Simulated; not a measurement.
# Sc on Cr(100): change of the work function, part 5 of 6

Wanted: Δφ(θ) for Sc/Cr(100), starting from the hollow site.

Plane-wave DFT, PBE, built-in PAW.

So far, work function, upper face (eV): step 2 (the clean slab) 3.70; step 3 (adsorbate added, coverage 0.25 ML) 2.88; step 4 (the covered slab, coverage 0.5 ML) 2.59; step 6 (the slab at 0.25 ML, atoms frozen) 2.88; step 7 (the substrate of the 0.25 ML cell alone) 3.71.

### 8. The adsorbate layer of the 0.25 ML cell alone

System of this step: Sc/Cr(100), adsorbate layer alone, atoms held. The cell holds 1 atom: 1 Sc. Its edges and angles: a = 5.760 Å, b = 5.760 Å, c = 26.225 Å, α = 90.0°, β = 90.0°, γ = 90.0°. Vacuum lies along c.

The third part; a free layer of atoms may carry a moment, so spin is on.

File input.yaml:

```yaml
crystal:
  lattice:
    - [5.76, 0.0, 0.0]
    - [0.0, 5.76, 0.0]
    - [0.0, 0.0, 26.2247068985]
  atoms:
    - { symbol: Sc, position: [0.25, 0.25, 0.6257193704], spin: 1.0 }
magnetization:
  spin_polarized: true
kpoints:
  mp_grid: { grid: [5, 5, 1] }
hamiltonian:
  xc: pbe
scf:
  occupations: { method: fermi_dirac, width: 0.1 }
  convergence: { dr2_threshold: 1.0e-08 }
efield:
  axis: 3
  dipole_correction: true
  ramp_position: 0.97
  ramp_width: 0.06
output:
  write_potential: true
  write_density: true
  volumetric_format: npy
```

The run is started by

```
$ dft run input.yaml --threads 4 --pin off --max-ram 12288MiB --backend cpu --events-out ev --progress --plain --runs-dir out
```

Numbers of over 12 decimals in the logs are rounded to 6 here.

The program printed:

```text
[...]
Crystal: 1 atoms, lattice volume = 870.073 Å³
Basis set: ecut = 420 eV, 17051 PW (Γ)
Bands: 10, of which v1, the nominal top of the filled ones, is band 6 counted from 1 (5 counted from 0)
Symmetry: 8 space group operations
k-points: 6 of 25
[...]
Starting moments: Σ|m| = 1 μB on 1 of 1 site
[...]
SCF iter   1: F=—  HF=-2131.773247 eV  |F-HF|=—  |Δ(HF+E_count)|=         —  Δρ=8.46e-4 (↑8.46e-4 ↓3.94e-4)  dr2=9.14e-3  dr2_m=1.98e-3  M=1.107 μB ∫|m|=1.107 μB  β_m=1.00  ethr=8.18e-5  p=0.000 e·Å  D=1.98e-10 V/Å  ΔV_dip=-0.00 eV  dr2_dipole=7.37e-13  V_vac-E_F(+/−)=3.58/3.58 eV  ⟨swp⟩=2.0  Hψ=2050  notcnv=0
[...]
automatic band count: the SCF goes on with 14 bands, as 10 were too few: the levels above may hold too much charge
[...]
SCF iter   2: F=—  HF=-2131.778721 eV  |F-HF|=—  |Δ(HF+E_count)|=   5.47e-3  Δρ=4.87e-4 (↑4.87e-4 ↓3.18e-4)  dr2=6.19e-3  dr2_m=2.19e-4  M=1.136 μB ∫|m|=1.136 μB  β_m=1.00  ethr=8.18e-5  p=-0.000 e·Å  D=-2.97e-7 V/Å  ΔV_dip=0.00 eV  dr2_dipole=1.36e-12  V_vac-E_F(+/−)=3.57/3.57 eV  ⟨swp⟩=2.1  Hψ=221  notcnv=0  κ⁻¹=1.0e0(r=1)
density mixer auto → broyden: no gap read (density of states about μ 2.88 of a free-electron gas's, 38 screened modes)
SCF iter   3: F=—  HF=-2131.918783 eV  |F-HF|=—  |Δ(HF+E_count)|=         —  Δρ=4.69e-3 (↑4.69e-3 ↓2.29e-4)  dr2=5.47e-2  dr2_m=4.12e-2  M=1.142 μB ∫|m|=1.146 μB  β_m=1.00  ethr=5.63e-5  p=-0.000 e·Å  D=-2.36e-7 V/Å  ΔV_dip=0.00 eV  dr2_dipole=1.51e-12  V_vac-E_F(+/−)=3.52/3.52 eV  ⟨swp⟩=3.0  Hψ=304  notcnv=0  κ⁻¹=1.0e0(r=1)
[...]
SCF iter  16: F=-2131.845241 eV  HF=-2131.845241 eV  |F-HF|=6.81e-10  |Δ(HF+E_count)|=   1.30e-8  Δρ=5.57e-7 (↑5.57e-7 ↓1.31e-7)  dr2=1.36e-9  dr2_m=6.09e-10  M=1.254 μB ∫|m|=1.261 μB  ethr=1.78e-11  p=-0.000 e·Å  D=-4.89e-7 V/Å  ΔV_dip=0.00 eV  dr2_dipole=1.73e-16  V_vac-E_F(+/−)=3.51/3.51 eV  ⟨swp⟩=2.5  Hψ=580  notcnv=0
SCF 1 converged in 16 iterations: F = -2131.845241 eV  dr2 = 1.36e-9
[...]
Bands: 14, of which v1, the nominal top of the filled ones, is band 6 counted from 1 (5 counted from 0)
Symmetry: 2 space group operations
k-points: 9 of 25 (time reversal used)
[...]
Starting moments: Σ|m| = 1 μB on 1 of 1 site; this step starts from the density that it was given
[...]
SCF iter   1: F=—  HF=-2131.845241 eV  |F-HF|=—  |Δ(HF+E_count)|=         —  Δρ=5.57e-7 (↑5.57e-7 ↓1.31e-7)  dr2=1.36e-9  dr2_m=6.09e-10  M=1.254 μB ∫|m|=1.261 μB  ethr=1.24e-11  p=-0.000 e·Å  D=-4.89e-7 V/Å  ΔV_dip=0.00 eV  dr2_dipole=1.72e-16  V_vac-E_F(+/−)=3.51/3.51 eV  ⟨swp⟩=1.0  Hψ=1570  notcnv=0
efield: sawtooth ramp at fractional position 0.9700 (kept from the solve that this one continues, or follows in the run), width 0.0600; the density the first Hamiltonian is built on has a dipole p = -0.000 e·Å; the dipole correction subtracts the counter field D = -4.89e-7 V/Å, which shifts the + side's vacuum level by +0.00 eV against the − side's; the planar-averaged density in the ramp window peaks in size at 1.3e-7 e/Å³
[...]
SCF iter   2: F=—  HF=-2131.863810 eV  |F-HF|=—  |Δ(HF+E_count)|=   1.86e-2  Δρ=3.41e-3 (↑3.41e-3 ↓5.18e-4)  dr2=1.02e-1  dr2_m=1.95e-2  M=1.153 μB ∫|m|=1.164 μB  ethr=9.09e-6  p=0.000 e·Å  D=1.23e-6 V/Å  ΔV_dip=-0.00 eV  dr2_dipole=3.25e-11  V_vac-E_F(+/−)=3.33/3.33 eV  ⟨swp⟩=1.0  Hψ=1599  notcnv=0
[...]
SCF iter   4: F=—  HF=-2131.845241 eV  |F-HF|=—  |Δ(HF+E_count)|=   6.19e-4  Δρ=2.95e-6 (↑2.95e-6 ↓4.60e-7)  dr2=5.23e-8  dr2_m=1.78e-8  M=1.254 μB ∫|m|=1.261 μB  ethr=8.87e-7  p=-0.000 e·Å  D=-2.10e-7 V/Å  ΔV_dip=0.00 eV  dr2_dipole=1.15e-12  V_vac-E_F(+/−)=3.51/3.51 eV  ⟨swp⟩=1.0  Hψ=593  notcnv=0
an SCF along what the orbitals of the run's state read of its open shells (or to have them read: on a GPU, or by another smearing), with 6 of the crystal's symmetry operations given up (9 k-points in place of 6), reached no lower state that the run goes on to. This is no proof of a minimum
the search or the solves at the SCF's close seem to have found levels that the self-consistency loop had missed (the run counts 1). By its estimate they hold under 1e-12 electrons; where the run keeps them, the occupations were computed again with them
[...]
this state was not tested for a lower state beside it, because the mixer in use, unlike msr1, does not test its closes by its own steps (another_mixer; see scf.mixing.algorithm and scf.lower_state_search)
SCF converged after 16 iterations
Magnetization: 1.2537 μB (6.1268 up, 4.8732 down)
Absolute magnetization: 1.2604 μB (∫|ρ↑−ρ↓|, with the PAW one-centre terms)
[...]
Per-site moments (μB) at R_I (Å): [(1.227509, 2.376)]
Free energy (F): -2131.845241 eV
[...]
Internal energy: -2131.686655 eV  (E = F + TS)
E sigma→0 (E₀):  -2131.765948 eV
Entropy (-TS):   -0.158587 eV (-158.587 meV/atom)
Fermi energy:    -3.042406 eV
Dipole field:    D = -0.000000 V/Å  (p = -0.000002 e·Å, saw-weighted, corrected)
Work function:   Φ+ = 3.5076 eV   Φ− = 3.5076 eV
[...]
--- Band table (eV; the first three rows and the last of 12) ---
  k-point 0 ↑: bands = [... 2 lower, -33.0568, -33.0029, -4.2880, -3.1653, -3.1430, -2.4904, -2.4810, -2.4810, ... 4 higher]
  k-point 1 ↑: bands = [... 2 lower, -33.0568, -33.0029, -4.1510, -3.1446, -3.1205, -2.5218, -2.5132, -2.4782, ... 4 higher]
  k-point 2 ↑: bands = [... 2 lower, -33.0568, -33.0029, -3.8747, -3.1345, -2.9829, -2.5755, -2.5483, -2.4736, ... 4 higher]
  k-point 5 ↓: bands = [... 2 lower, -32.2544, -32.1187, -2.9681, -2.3188, -2.1764, -2.1704, -1.8150, -1.6750, ... 4 higher]
```

The job ended after 24 s (4 threads of Intel Xeon Platinum 8124M at 3.00GHz (Skylake/Cascade Lake), shared host; peak memory 1.1 GiB; 83 s of CPU time).

Numbers from this step:

| Quantity | Value |
| --- | --- |
| energy at zero smearing | -2131.7659 eV |
| total moment | 1.254 μB |
| site moments | 1.228 μB |
| work function, upper face | 3.508 eV |
| dipole along the normal | -2.31e-6 e·Å |

Site moment by atom:

| atom | site moment (μB) |
| --- | --- |
| Sc1 | 1.23 |

The free layer carries a moment of 1.3 μB a cell.

### 9. Where the charge went at 0.25 ML

This step: plane-wave DFT, PBE, built-in PAW; density difference on adsorption.

The densities of the parts are taken from that of the whole and averaged over planes; the first moment of what is left gives the step in the potential.

This step gave:

```
largest charge moved                 : 0.007137 e/Å²
potential step from the moved charge : -0.8491 eV
```

The electron density difference oscillates, so the rows of the table below give means over windows of 1 Å about each position, cut where the curve ends. Its maxima inside the range that stand out by 2 % of the span (Å: e/Å³): 11.9: 5.9e-4, 12.5: -7.3e-5, 15.7: 0.0147, 16.8: 0.00687. Its minima: 11.5: -5.2e-4, 12.2: -8.8e-4, 14.7: -0.00826, 16.5: -0.00331, 17.6: -0.00589.

Planar mean, whole system less its parts. Electron density difference against z; means over each step:

z (Å), electron density difference (e/Å³) and a bar from the least value:
```
        5     0.0000 ##########
        6     0.0000 ##########
        7     0.0000 ##########
        8     0.0001 ##########
        9    -0.0001 ##########
       10     0.0000 ##########
       11    -0.0001 ##########
       12    -0.0001 ##########
       13    -0.0004 #########
       14    -0.0024 #####
       15    -0.0007 ########
       16     0.0087 ##############################
       17     0.0007 ############
       18    -0.0044 
       19    -0.0010 ########
       20    -0.0001 ##########
       21     0.0000 ##########
       22     0.0000 ##########
```

Planar mean, whole system less its parts. Electrons moved below z against z:

z (Å), electrons moved below z (e/Å²) and a bar from the least value:
```
        5    0.00000 ###############
        6    0.00000 ###############
        7    0.00000 ###############
        8    0.00007 ###############
        9    0.00005 ###############
       10    0.00000 ###############
       11   -0.00007 ###############
       12   -0.00003 ###############
       13   -0.00044 ##############
       14   -0.00149 ###########
       15   -0.00678 
       16    0.00424 ########################
       17    0.00706 ##############################
       18    0.00255 ####################
       19    0.00038 ################
       20    0.00004 ###############
       21    0.00000 ###############
       22    0.00000 ###############
```

### 10. Varying the input

This step: plane-wave DFT, PBE, built-in PAW.

System of this step: Sc/Cr(100). The cell holds 22 atoms: 20 Cr and 2 Sc. Cell: a = 5.760 Å, b = 5.760 Å, c = 26.225 Å, α = 90.0°, β = 90.0°, γ = 90.0°. Vacuum lies along c.

An input spoilt on purpose, to show how the run answers: it repeats the earlier run at 0.5 ML with efield.axis from 3 to 2, and scf.max_iter set to 60.

File input.yaml:

```yaml
crystal:
  lattice:
    - [5.76, 0.0, 0.0]
    - [0.0, 5.76, 0.0]
    - [0.0, 0.0, 26.2247068985]
  atoms:
    - { symbol: Cr, position: [0.0, 0.0, 0.3431878204], spin: 2.6 }
    - { symbol: Cr, position: [0.25, 0.25, 0.3980978716], spin: -1.53 }
    - { symbol: Cr, position: [0.0, 0.0, 0.4527630922], spin: 1.28 }
    - { symbol: Cr, position: [0.25, 0.25, 0.5092287504], spin: -1.43 }
    - { symbol: Cr, position: [0.0, 0.0, 0.560499069], spin: 2.38 }
    - { symbol: Cr, position: [0.0, 0.5, 0.3431878204], spin: 2.6 }
    - { symbol: Cr, position: [0.25, 0.75, 0.3980978716], spin: -1.53 }
    - { symbol: Cr, position: [0.0, 0.5, 0.4527630922], spin: 1.28 }
    - { symbol: Cr, position: [0.25, 0.75, 0.5092287504], spin: -1.43 }
    - { symbol: Cr, position: [0.0, 0.5, 0.560499069], spin: 2.38 }
    - { symbol: Cr, position: [0.5, 0.0, 0.3431878204], spin: 2.6 }
    - { symbol: Cr, position: [0.75, 0.25, 0.3980978716], spin: -1.53 }
    - { symbol: Cr, position: [0.5, 0.0, 0.4527630922], spin: 1.28 }
    - { symbol: Cr, position: [0.75, 0.25, 0.5092287504], spin: -1.43 }
    - { symbol: Cr, position: [0.5, 0.0, 0.560499069], spin: 2.38 }
    - { symbol: Cr, position: [0.5, 0.5, 0.3431878204], spin: 2.6 }
    - { symbol: Cr, position: [0.75, 0.75, 0.3980978716], spin: -1.53 }
    - { symbol: Cr, position: [0.5, 0.5, 0.4527630922], spin: 1.28 }
    - { symbol: Cr, position: [0.75, 0.75, 0.5092287504], spin: -1.43 }
    - { symbol: Cr, position: [0.5, 0.5, 0.560499069], spin: 2.38 }
    - { symbol: Sc, position: [0.25, 0.25, 0.6568121796] }
    - { symbol: Sc, position: [0.75, 0.75, 0.6568121796] }
magnetization:
  spin_polarized: true
kpoints:
  mp_grid: { grid: [5, 5, 1] }
hamiltonian:
  xc: pbe
scf:
  occupations: { method: fermi_dirac, width: 0.1 }
  convergence: { dr2_threshold: 1.0e-08 }
  max_iter: 60
efield:
  axis: 2
  dipole_correction: true
  ramp_position: 0.97
  ramp_width: 0.06
relax:
  f_tol: 0.02
  max_steps: 60
  constraints: [{ sites: [0, 1, 5, 6, 10, 11, 15, 16] }]
output:
  bader: true
  dos: { projected: true, e_range: [-8, 4] }
  write_potential: true
  write_density: true
  volumetric_format: npy
```

The program printed:

```text
The last accepted step is kept in <dir> (removed where the run ends without a failure and the disk answers)
Engine: dft, x86_64-unknown-linux-gnu
Pseudopotentials: kind: paw
Pseudopotential: Cr, paw, valence charge 14, recommended cutoff 420 eV (normal), Cr.paw
Pseudopotential: Sc, paw, valence charge 11, recommended cutoff 420 eV (normal), Sc.paw
Functional definition: PBE
  parameter kappa = 0.804
  parameter beta = 0.066725
  exchange = pbe_x(kappa = kappa, mu = beta*pi^2/3)
  correlation = pbe_c(beta = beta)
Crystal: 22 atoms, lattice volume = 870.073 Å³
Basis set: ecut = 420 eV, 17051 PW (Γ), exchange–correlation on 80×80×360 points (8 copies of the dense FFT grid, shifted against one another)
Bands: 204, of which v1, the nominal top of the filled ones, is band 151 counted from 1 (150 counted from 0)
Symmetry: 2 space group operations
k-points: 9 of 25 (time reversal used)
Non-local potential: Cr, projectors of the file, l = 0: 3, l = 1: 2, l = 2: 3, l = 3: 1
Non-local potential: Sc, projectors of the file, l = 0: 3, l = 1: 2, l = 2: 3, l = 3: 1
PAW form: soft (Blöchl's): semilocal exchange-correlation on the pseudo side does not see the compensation charge
PAW one-centre angular grid: Cr, 590 points (default); XC on 64 Gauss nodes
PAW one-centre angular grid: Sc, 590 points (default); XC on 64 Gauss nodes
Initial density: superposition of atomic densities (neutral atoms: chi_scale 0, normalization atom)
Starting moments: Σ|m| = 36.88 μB on 20 of 22 sites
Initial wavefunctions: pseudopotential atomic-orbital guess
Functional: x = pbe(κ = 0.804, μ = 0.219515), c = pbe(β = 0.066725)
Error: efield: ion 0 (Cr) at fractional coordinate 0.0000 along the field axis lies inside the sawtooth ramp with 2 of the planes that the density is read on at each end, [0.9200, 0.0800] — the ramp must sit in vacuum (an ion there feels the fictitious reversed slope); set or move the ramp (efield.ramp_position / ramp_width) or move the geometry
```

Run time: 0.97 s. Hardware: 4 threads; peak memory 1.7 GiB.

The input was rejected at the start.

The program's message: “Error: efield: ion 0 (Cr) at fractional coordinate 0.0000 along the field axis lies inside the sawtooth ramp with 2 of the planes that the density is read on at each end, [0.9200, 0.0800] — the ramp m …”

The fault put into the input: the field along an axis without vacuum.

[end of part 5 of 6]

[Logs are printed without paths, hosts, clocks, repeated set-up lines and the standing remarks that a program may print on its own settings, such as how far it seeks lower states.]

[Hosts, paths, dates, database ids (printed as entryN), source tags and the programs' standing remarks are cut or masked in the printed files.]

[Maps of the electrostatic potential energy from the program leave out the sawtooth potential of an applied field or a dipole correction, so their vacuum need not be flat; planar profiles and work functions include it.]
